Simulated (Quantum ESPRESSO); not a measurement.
# MgS (Niningerite): modes at Γ and the response to a field, part 3 of 5

Which modes does MgS (Niningerite) have at the zone centre?

Quantum ESPRESSO 7.5; DFT PBE, scalar-relativistic, plane waves, GBRV ultrasoft pseudopotentials.

So far. Step 5 (Zone-centre response): The acoustic modes at Γ come out as far as 2.6 cm⁻¹ from zero, where they should vanish, a small numerical error; the Born charges miss their sum rule by 0.0079 e, which is good. Step 6 (Zone-centre analysis): The rule moves no optical mode by more than 0.1 cm⁻¹.

## 7. A frozen mode

The atoms are moved along one mode, by 0.015 Å at most in any Cartesian component, and the restoring forces give its frequency without the response code: a check of the response kernel of this functional.

File frozen.in:

```
&control
   calculation = 'scf'
   prefix = 'x'
   outdir = './tmp'
   pseudo_dir = './pseudo'
   tprnfor = .true.
/
&system
   ibrav = 2
   celldm(1) = 9.87890541
   nat = 2
   ntyp = 2
   ecutwfc = 55.0
   ecutrho = 440.0
   occupations = 'fixed'
   nbnd = 10
/
&electrons
   conv_thr = 1.0d-11
   mixing_beta = 0.7
   electron_maxstep = 100
/
ATOMIC_SPECIES
 Mg     24.3050  Mg.upf
 S      32.0600  S.upf
ATOMIC_POSITIONS crystal
 Mg    -0.002869335   0.002869335  -0.002869335
 S      0.502175343   0.497824657   0.502175343
K_POINTS automatic
 8 8 8 0 0 0
```

On the command line:

```bash
OMP_NUM_THREADS=1 mpirun -n 4 pw.x -nk 4 -in frozen.in > frozen.out
```

The program printed:

```text
[banners, grids, parts of the stress and lines that vanish by symmetry left out]
[banner, memory and clock lines left out]
Program PWSCF v.7.5

     G-vector sticks info

     bravais-lattice index     =            2
     lattice parameter (alat)  =       9.8789  a.u.
     unit-cell volume          =     241.0274 (a.u.)^3
     number of atoms/cell      =            2
     number of atomic types    =            2
     number of electrons       =        16.00
     number of Kohn-Sham states=           10
     kinetic-energy cutoff     =      55.0000  Ry
     charge density cutoff     =     440.0000  Ry
     scf convergence threshold =      1.0E-11
     mixing beta               =       0.7000
     number of iterations used =            8  plain     mixing
     Exchange-correlation=  SLA  PW   PBX  PBC
                           (   1   4   3   4   0   0   0)

     celldm(1)=   9.878905  celldm(2)=   0.000000  celldm(3)=   0.000000
     celldm(4)=   0.000000  celldm(5)=   0.000000  celldm(6)=   0.000000

     crystal axes: (cart. coord. in units of alat)
               a(1) = (  -0.500000   0.000000   0.500000 )
               a(2) = (   0.000000   0.500000   0.500000 )
               a(3) = (  -0.500000   0.500000   0.000000 )

     reciprocal axes: (cart. coord. in units 2 pi/alat)
               b(1) = ( -1.000000 -1.000000  1.000000 )
               b(2) = (  1.000000  1.000000  1.000000 )
               b(3) = ( -1.000000  1.000000 -1.000000 )

     PseudoPot. # 1 for Mg read from file:
     ./pseudo/Mg.upf
     Pseudo is Ultrasoft, Zval = 10.0
     Using radial grid of  821 points,  7 beta functions with:
                l(1) =   0
                l(2) =   0
                l(3) =   0
                l(4) =   1
                l(5) =   1
                l(6) =   2
                l(7) =   2
     Q(r) pseudized with  8 coefficients,  rinner =    1.200   1.200   1.200
                                                       1.200   1.200

     PseudoPot. # 2 for S  read from file:
     ./pseudo/S.upf
     Pseudo is Ultrasoft + core correction, Zval =  6.0
     Using radial grid of  907 points,  6 beta functions with:
                l(1) =   0
                l(2) =   0
                l(3) =   1
                l(4) =   1
                l(5) =   2
                l(6) =   2
     Q(r) pseudized with  8 coefficients,  rinner =    1.300   1.300   1.300
                                                       1.300   1.300

     atomic species   valence    mass     pseudopotential
     Mg               10.00    24.30500     Mg( 1.00)
     S                 6.00    32.06000     S ( 1.00)

      8 Sym. Ops. (no inversion) found

   Cartesian axes

     site n.     atom                  positions (alat units)
         1        Mg     tau(   1) = (   0.0028693   0.0000000   0.0000000  )
         2        S      tau(   2) = (  -0.5021753   0.5000000   0.5000000  )

     number of k points=    59
                       cart. coord. in units 2pi/alat
        k(    1) = (   0.0000000   0.0000000   0.0000000), wk =   0.0039062
        k(    2) = (  -0.1250000   0.1250000  -0.1250000), wk =   0.0312500
        k(    3) = (  -0.2500000   0.2500000  -0.2500000), wk =   0.0312500
        [... further k-points left out ...]

     Dense  grid:    37461 G-vectors     FFT dimensions: (  48,  48,  48)

     Smooth grid:    13323 G-vectors     FFT dimensions: (  36,  36,  36)

     Initial potential from superposition of free atoms

     starting charge      15.6997, renormalised to      16.0000
     Starting wfcs are    9 randomized atomic wfcs +    1 random wfcs

     per-process dynamical memory:    55.9 Mb

     Self-consistent Calculation

     iteration #  1     ecut=    55.00 Ry     beta= 0.70
     Davidson diagonalization with overlap
     ethr =  1.00E-02,  avg # of iterations =  5.2

     total energy              =    -149.58205360 Ry
     estimated scf accuracy    <       0.17134588 Ry

     iteration #  2     ecut=    55.00 Ry     beta= 0.70
     Davidson diagonalization with overlap
     ethr =  1.07E-03,  avg # of iterations =  2.3

     total energy              =    -149.62945023 Ry
     estimated scf accuracy    <       0.02706796 Ry

     iteration #  3     ecut=    55.00 Ry     beta= 0.70
     Davidson diagonalization with overlap
     ethr =  1.69E-04,  avg # of iterations =  2.7

     total energy              =    -149.63385801 Ry
     estimated scf accuracy    <       0.00054832 Ry

     iteration #  4     ecut=    55.00 Ry     beta= 0.70
     Davidson diagonalization with overlap
     ethr =  3.43E-06,  avg # of iterations =  5.2

     total energy              =    -149.63391255 Ry
     estimated scf accuracy    <       0.00001970 Ry

     iteration #  5     ecut=    55.00 Ry     beta= 0.70
     Davidson diagonalization with overlap
     ethr =  1.23E-07,  avg # of iterations =  2.9

     total energy              =    -149.63391847 Ry
     estimated scf accuracy    <       0.00000050 Ry

     iteration #  6     ecut=    55.00 Ry     beta= 0.70
     Davidson diagonalization with overlap
     ethr =  3.14E-09,  avg # of iterations =  3.7

     total energy              =    -149.63391875 Ry
     estimated scf accuracy    <       0.00000017 Ry

     iteration #  7     ecut=    55.00 Ry     beta= 0.70
     Davidson diagonalization with overlap
     ethr =  1.04E-09,  avg # of iterations =  2.0

     total energy              =    -149.63391879 Ry
     estimated scf accuracy    <          2.8E-10 Ry

     iteration #  8     ecut=    55.00 Ry     beta= 0.70
     Davidson diagonalization with overlap
     ethr =  1.74E-12,  avg # of iterations =  6.1

     total energy              =    -149.63391879 Ry
     estimated scf accuracy    <          3.8E-11 Ry

     iteration #  9     ecut=    55.00 Ry     beta= 0.70
     Davidson diagonalization with overlap
     ethr =  2.36E-13,  avg # of iterations =  2.4

     End of self-consistent calculation

          k = 0.0000 0.0000 0.0000 (  1639 PWs)   bands (ev):

   -68.6899 -35.4536 -35.4536 -35.4536  -6.5100   6.0739   6.0750   6.0750
     9.6819  14.0089

          k =-0.1250 0.1250-0.1250 (  1678 PWs)   bands (ev):

   -68.6898 -35.4545 -35.4537 -35.4537  -6.3618   5.0380   5.9764   5.9771
    10.4886  13.6866

     [... levels at further k-points left out ...]

     highest occupied, lowest unoccupied level (ev):     6.0750    8.8333

!    total energy              =    -149.63391879 Ry
     estimated scf accuracy    <          1.3E-12 Ry

     The total energy is the sum of the following terms:
     one-electron contribution =     -99.13824558 Ry
     hartree contribution      =      51.33632405 Ry
     xc contribution           =     -25.47904470 Ry
     ewald contribution        =     -76.35295255 Ry

     convergence has been achieved in   9 iterations

     Forces acting on atoms (cartesian axes, Ry/au):

     atom    1 type  1   force =    -0.00265208    0.00000000   -0.00000000
     atom    2 type  2   force =     0.00265208   -0.00000000    0.00000000

     Total force =     0.003751     Total SCF correction =     0.000001

     XML data file, charge density, pseudopotentials, collected wavefunctions
```

Wall time 6.4 s (4 MPI ranks of Intel Xeon Platinum 8375C at 2.90GHz (Ice Lake), shared host); 25 s of CPU time.

Read from the output:

```yaml
frequency_from_the_forces: 225.5 cm⁻¹
frequency_from_linear_response: 225 cm⁻¹
```

The forces give 225.5 cm⁻¹ against 225.0 cm⁻¹ from linear response after the sum rule.

## 8. The LO-TO splitting (1 0 0)

A longitudinal polar mode sets up a macroscopic field that stiffens it; the term hangs on the direction from which q goes to zero.

File dynmat.in:

```
&input
   fildyn = 'g.dyn'
   asr = 'simple'
   fileig = 'dynmat.eig'
   q(1) = 1.0
   q(2) = 0.0
   q(3) = 0.0
/
```

On the command line:

```bash
dynmat.x -in dynmat.in > dynmat.out
```

The program printed:

```text
[banner, memory and clock lines left out]
Program DYNMAT v.7.5

     Reading Dynamical Matrix from file g.dyn
     ...Force constants read
     ...epsilon and Z* read

     Polarizability (A^3 units)
     multiply by 0.402029 for Clausius-Mossotti correction
        12.682494   -0.000000   -0.000000
        -0.000000   12.682494    0.000000
        -0.000000    0.000000   12.682494

     IR activities are in (D/A)^2/amu units

# mode   [cm-1]    [THz]      IR
    1     -0.00   -0.0000    0.0000
    2     -0.00   -0.0000    0.0000
    3     -0.00   -0.0000    0.0000
    4    225.05    6.7468    9.2215
    5    225.05    6.7468    9.2215
    6    389.18   11.6673    9.2215
```

The job ended after 0.56 s (1 thread).

This step gave:

| Property | Result |
| --- | --- |
| highest mode moved by the LO-TO term | 389.2 cm⁻¹ |

Zone-centre frequencies as printed; negative means imaginary. Modes:

| mode | frequency (cm⁻¹) |
| --- | --- |
| 1 | 0 |
| 2 | 0 |
| 3 | 0 |
| 4 | 225.1 |
| 5 | 225.1 |
| 6 | 389.2 |

The field moves one mode, from 225 to 389 cm⁻¹; the others stay.

## 9. Self-consistent run for the response, volume × 0.94

Bonds stiffen under compression, so frequencies follow the volume; the atoms are not relaxed anew.

File scf.in:

```
&control
   calculation = 'scf'
   prefix = 'x'
   outdir = './tmp'
   pseudo_dir = './pseudo'
   tprnfor = .true.
   tstress = .true.
/
&system
   ibrav = 2
   celldm(1) = 9.67723851
   nat = 2
   ntyp = 2
   ecutwfc = 55.0
   ecutrho = 440.0
   occupations = 'fixed'
   nbnd = 10
/
&electrons
   conv_thr = 1.0d-12
   mixing_beta = 0.7
   electron_maxstep = 100
/
ATOMIC_SPECIES
 Mg     24.3050  Mg.upf
 S      32.0600  S.upf
ATOMIC_POSITIONS crystal
 Mg     0.000000000   0.000000000   0.000000000
 S      0.500000000   0.500000000   0.500000000
K_POINTS automatic
 8 8 8 0 0 0
```

On the command line:

```bash
OMP_NUM_THREADS=1 mpirun -n 4 pw.x -nk 4 -in scf.in > scf.out
```

The program printed:

```text
[banners, grids, parts of the stress and lines that vanish by symmetry left out]
[banner, memory and clock lines left out]
Program PWSCF v.7.5

[...]
kinetic-energy cutoff     =      55.0000  Ry
     charge density cutoff     =     440.0000  Ry
     scf convergence threshold =      1.0E-12
[...]
Exchange-correlation=  SLA  PW   PBX  PBC
                           (   1   4   3   4   0   0   0)
[...]
48 Sym. Ops., with inversion, found
[...]
number of k points=    29
[...]
End of self-consistent calculation
[...]
highest occupied, lowest unoccupied level (ev):     6.7933    9.6826
!    total energy              =    -149.63152729 Ry
[...]
convergence has been achieved in  10 iterations
[...]
atom    1 type  1   force =     0.00000000    0.00000000   -0.00000000
     atom    2 type  2   force =    -0.00000000   -0.00000000    0.00000000
     Total force =     0.000000     Total SCF correction =     0.000000
[...]
total   stress  (Ry/bohr**3)                   (kbar)     P=       52.29
[...]
XML data file, charge density, pseudopotentials, collected wavefunctions
```

Elapsed: 5.2 s, on 4 MPI ranks.

This step gave:

* volume per atom: 16.79 Å³
* pressure: 5.229 GPa
* gap on the k-mesh: 2.889 eV

[end of part 3 of 5]

[Host names and launcher messages were left out of these logs when they were recorded.]

[Logs are printed without paths, hosts, clocks, repeated set-up lines and the standing remarks that a program may print on its own settings, such as how far it seeks lower states.]

[Hosts, paths, dates, database ids (printed as entryN), source tags and the programs' standing remarks are cut or masked in the printed files.]
